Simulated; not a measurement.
# Rb3Bi (model cell, started as anti-ReO3 type): phonon inputs changed, part 2 of 2

Aim: a phonon run on Rb3Bi (model cell, started as anti-ReO3 type) at the usual settings, then tests of other inputs against it.

DFT PBEsol, scalar-relativistic, plane waves, PAW.

So far, highest optical mode at the zone centre (no LO-TO term) (cm⁻¹): step 2 (linear response at the zone centre) 94.0.

The structure was built from a prototype and need not be the compound's stable phase.

## 4. Test: symmetry off

The change under test: symmetry off. The result should not change, only the cost.

File input.yaml:

```yaml
crystal:
  lattice:
    - [7.2126015769, 0.0, 0.0]
    - [0.0, 7.2126015769, 0.0]
    - [0.0, 0.0, 7.2126015769]
  atoms:
    - { symbol: Bi, position: [0.0, 0.0, 0.0] }
    - { symbol: Rb, position: [0.5, 0.0, 0.0] }
    - { symbol: Rb, position: [0.0, 0.5, 0.0] }
    - { symbol: Rb, position: [0.0, 0.0, 0.5] }
  symmetry: { detect: false }
kpoints:
  mp_grid: { grid: [6, 6, 6] }
hamiltonian:
  xc: pbesol
scf:
  occupations: { method: methfessel_paxton, width: 0.15 }
output:
  eigenvalues: true
phonons:
  method: dfpt
```

Run with:

```
$ dft run input.yaml --threads 4 --pin off --max-ram 7168MiB --backend cpu --events-out ev --progress --plain --runs-dir out
```

Numbers of over 12 decimals in the logs are rounded to 6 here.

Output:

```text
[...]
Crystal: 4 atoms, lattice volume = 375.211 Å³
Basis set: ecut = 420 eV, 7249 PW (Γ), exchange–correlation on 100×100×100 points (8 copies of the dense FFT grid, shifted against one another)
Bands: 26, of which v1, the nominal top of the filled ones, is band 21 counted from 1 (20 counted from 0)
Symmetry: 1 space group operations
k-points: 112 of 216 (time reversal used)
[...]
SCF iter   1: F=—  HF=-21893.694935 eV  |F-HF|=—  |Δ(HF+E_count)|=         —  Δρ=1.86e-3  dr2=1.12e-1  ethr=1.77e-3  ⟨swp⟩=6.7  Hψ=13331  notcnv=0
[...]
SCF iter  10: F=-21893.680499 eV  HF=-21893.680499 eV  |F-HF|=3.64e-12  |Δ(HF+E_count)|=  1.35e-10  S|Δr|=    0.00e0  Δρ=3.21e-8  dr2=5.78e-12  ethr=1.00e-12  ⟨swp⟩=10.2  Hψ=17769  notcnv=0
SCF 1 converged in 10 iterations: F = -21893.680499 eV  dr2 = 5.78e-12
[...]
SCF converged after 10 iterations
[...]
Free energy (F): -21893.680499 eV
[...]
Internal energy: -21893.683068 eV  (E = F + TS)
E sigma→0 (E₀):  -21893.681142 eV
Entropy (-TS):   0.002569 eV (0.642 meV/atom)
Fermi energy:    1.436037 eV
[...]
--- Band table (eV; the first three rows and the last of 112) ---
  k-point 0: bands = [... 17 lower, -7.7612, 1.1099, 1.3694, 1.3694, 1.3694, 3.2977, 3.2977, 4.1618, ... 1 higher]
  k-point 1: bands = [... 17 lower, -7.7320, 0.9139, 1.3566, 1.3566, 1.4674, 3.2431, 3.4048, 4.0463, ... 1 higher]
  k-point 2: bands = [... 17 lower, -7.6732, 0.5928, 1.3315, 1.3315, 1.7223, 2.8414, 3.7087, 3.9062, ... 1 higher]
  k-point 111: bands = [... 17 lower, -7.4244, 0.4941, 0.4941, 0.4941, 2.9472, 3.1299, 3.1299, 3.1299, ... 1 higher]
[...]
k mesh reduced under 1 symmetry operation, with k and −k counted as one. Each operation leaves every solved perturbation unchanged. A smaller set is not used because the run's symmetry group and k mesh have no further operation
  ASR residual: 1.046e-4 → 0.000e0 eV/Å²; symmetrization residual: 6.968e-5 eV/Å²
  ASR residual per site (eV/Å²): 7.45e-5 5.89e-5 1.05e-4 1.03e-4
[...]
```

The job ended after 5.5 min (4 threads of Intel Xeon Platinum 8259CL at 2.50GHz (Skylake/Cascade Lake), shared host; peak memory 3.7 GiB; 21 min of CPU time).

Numbers from this step:

```
sum-rule residual before enforcement : 1.05e-4 eV/Å²
```

Patterns of degenerate modes are one choice out of their space. The modes at Γ (shares of kinetic energy by element, %):

```csv
mode,frequency (cm⁻¹),symmetry,Bi %,Rb %
1,0.0,acoustic,45,55
2,0.0,acoustic,45,55
3,0.0,acoustic,45,55
4,21.8,T2u,0,100
5,21.8,T2u,0,100
6,21.8,T2u,0,100
7,34.4,T1u,31,69
8,34.4,T1u,31,69
9,34.4,T1u,31,69
10,94.0,T1u,24,76
11,94.0,T1u,24,76
12,94.0,T1u,24,76
```

With symmetry off the modes at Γ move by less than 0.1 cm⁻¹.

## 5. Test: Fermi-Dirac smearing 0.25 eV

The change under test: Fermi-Dirac smearing 0.25 eV. Smearing changes how the states near the Fermi level or the gap screen a displacement. Against the base run the input also has a 1×1×1 q mesh.

input.yaml: that of step 4 with these lines changed.

```diff
@@ -10,3 +10,2 @@
     - { symbol: Rb, position: [0.0, 0.0, 0.5] }
-  symmetry: { detect: false }
 kpoints:
@@ -16,3 +15,3 @@
 scf:
-  occupations: { method: methfessel_paxton, width: 0.15 }
+  occupations: { method: fermi_dirac, width: 0.25 }
 output:
@@ -21 +20,8 @@
   method: dfpt
+  qmesh: [1, 1, 1]
+  temperatures: { t_max: 1000, t_step: 50 }
+  qpath:
+    path:
+      - [[0.0, 0.0, 0.0], [0.0, 0.5, 0.0], [0.5, 0.5, 0.0], [0.0, 0.0, 0.0], [0.5, 0.5, 0.5], [0.0, 0.5, 0.0]]
+      - [[0.5, 0.5, 0.5], [0.5, 0.5, 0.0]]
+    npoints: 10
```

Output:

```text
band count auto-derived: 31 (N_el = 42.0; filled up to band 21; 26 by the electrons, moments and atoms)
[...]
Crystal: 4 atoms, lattice volume = 375.211 Å³
Basis set: ecut = 420 eV, 7249 PW (Γ), exchange–correlation on 100×100×100 points (8 copies of the dense FFT grid, shifted against one another)
Bands: 31, of which v1, the nominal top of the filled ones, is band 21 counted from 1 (20 counted from 0)
Symmetry: 48 space group operations
k-points: 64 of 216 (irreducible under 8 space group operations)
[...]
SCF iter   1: F=—  HF=-21893.881646 eV  |F-HF|=—  |Δ(HF+E_count)|=         —  Δρ=9.34e-4  dr2=9.02e-3  ethr=1.77e-3  ⟨swp⟩=9.5  Hψ=10525  notcnv=0
[...]
SCF iter  10: F=-21893.881683 eV  HF=-21893.881683 eV  |F-HF|=0.00e0  |Δ(HF+E_count)|=  3.64e-12  Δρ=6.59e-9  dr2=3.65e-13  ethr=1.00e-12  ⟨swp⟩=6.0  Hψ=7604  notcnv=0
SCF 1 converged in 10 iterations: F = -21893.881683 eV  dr2 = 3.65e-13
[...]
SCF converged after 10 iterations
Free energy (F): -21893.881683 eV
[...]
Internal energy: -21893.409493 eV  (E = F + TS)
E sigma→0 (E₀):  -21893.645588 eV
Entropy (-TS):   -0.472190 eV (-118.047 meV/atom)
Fermi energy:    1.555008 eV
[...]
--- Band table (eV; the first three rows and the last of 64) ---
  k-point 0: bands = [... 17 lower, -7.9783, 1.0345, 1.2047, 1.2047, 1.2047, 3.2298, 3.2298, 4.1002, ... 6 higher]
  k-point 1: bands = [... 17 lower, -7.9483, 0.7913, 1.1921, 1.1921, 1.3552, 3.1606, 3.3365, 3.9810, ... 6 higher]
  k-point 2: bands = [... 17 lower, -7.8881, 0.4554, 1.1672, 1.1672, 1.6350, 2.7373, 3.6383, 3.8396, ... 6 higher]
  k-point 63: bands = [... 17 lower, -7.6344, 0.3440, 0.3440, 0.3440, 2.8495, 3.0488, 3.0488, 3.0488, ... 6 higher]
[...]
ASR residual: 9.100e-5 → 0.000e0 eV/Å²; symmetrization residual: 3.932e-5 eV/Å²
  ASR residual per site (eV/Å²): 4.23e-5 9.10e-5 9.10e-5 9.10e-5
[...]
--- Phonons (arbitrary-q DFPT): 1 irreducible q on the 1×1×1 mesh ---
  q = [0.0000, 0.0000, 0.0000] (star 1, of the zone-centre solve; hermiticity 3.75e-5, symmetrization 2.19e-13): -0.00 -0.00 0.00 21.44 21.44 21.44 32.79 32.79 32.79 93.53 93.53 93.53
  sum rule: each row above includes the acoustic sum rule's correction from the zone centre's row sums; it moved no ω² by more than (0.54 cm⁻¹)²
  mesh force constants: q→R imaginary residual 0.00e0; ASR residual 9.100e-5 → 0.000e0 eV/Å²; symmetrization residual 3.553e-15 eV/Å²
  interpolated dispersion: 62 rows × 12 modes
[...]
```

Run time: 69 s. Hardware: 4 threads; peak memory 2.6 GiB.

This step gave:

- sum-rule residual before enforcement: 9.10e-5 eV/Å²
- highest optical mode at the zone centre (no LO-TO term): 93.53 cm⁻¹
- lowest optical zone-centre mode: 21.44 cm⁻¹
- lowest mode on the q mesh (acoustic modes at Γ apart): 21.44 cm⁻¹
- highest frequency at a solved wavevector (no LO-TO term at Γ): 93.53 cm⁻¹

Frequencies (cm⁻¹) solved at each irreducible wavevector; negative means imaginary. Frequencies by wavevector, by row:

```csv
q in reciprocal lattice units,star,mode 1,mode 2,mode 3,mode 4,mode 10,mode 11,mode 12
0 0 0,1,0,0,0,21.4,93.5,93.5,93.5
```

Patterns of degenerate modes are one choice out of their space. The modes at Γ (shares of kinetic energy by element, %):

```csv
mode,frequency (cm⁻¹),symmetry,Bi %,Rb %
1,0.0,acoustic,45,55
2,0.0,acoustic,45,55
3,0.0,acoustic,45,55
4,21.4,T2u,0,100
5,21.4,T2u,0,100
6,21.4,T2u,0,100
7,32.8,T1u,31,69
8,32.8,T1u,31,69
9,32.8,T1u,31,69
10,93.5,T1u,24,76
11,93.5,T1u,24,76
12,93.5,T1u,24,76
```

With Fermi-Dirac smearing 0.25 eV the modes at Γ move by up to 1.6 cm⁻¹.

## 6. Summary of results

```yaml
highest_optical_mode_at_the_zone_centre_no_lo_to_term_base: 94.0 cm⁻¹
lowest_optical_zone_centre_mode_base: 21.8 cm⁻¹
highest_optical_mode_at_the_zone_centre_no_lo_to_term_symmetry_off: 94.0 cm⁻¹
lowest_optical_zone_centre_mode_symmetry_off: 21.8 cm⁻¹
highest_optical_mode_at_the_zone_centre_no_lo_to_term_fermi_dirac_smearing_0p25_ev: 93.5 cm⁻¹
lowest_optical_zone_centre_mode_fermi_dirac_smearing_0p25_ev: 21.4 cm⁻¹
```

**Reading.** Of the tests that ran, the largest move (10.4 cm⁻¹) comes with looser force threshold. With finite displacements and looser force threshold in place of linear response, the modes at Γ move by up to 10.4 cm⁻¹, and the result is not to be trusted. With symmetry off the modes at Γ move by less than 0.1 cm⁻¹. With Fermi-Dirac smearing 0.25 eV the modes at Γ move by up to 1.6 cm⁻¹. With no gap, or one that is small against the smearing, the frequencies hang on the k mesh and the smearing, most of all near Kohn anomalies. Spin-orbit coupling is left out, which can matter for the heavy elements here. The starting cell was built on a prototype and not taken from a measurement, so the phase need not exist. These are harmonic frequencies at zero temperature: anharmonic shifts, linewidths and thermal expansion are left out.

[Logs are printed without paths, hosts, clocks, repeated set-up lines and the standing remarks that a program may print on its own settings, such as how far it seeks lower states.]

[Hosts, paths, dates, database ids (printed as entryN), source tags and the programs' standing remarks are cut or masked in the printed files.]
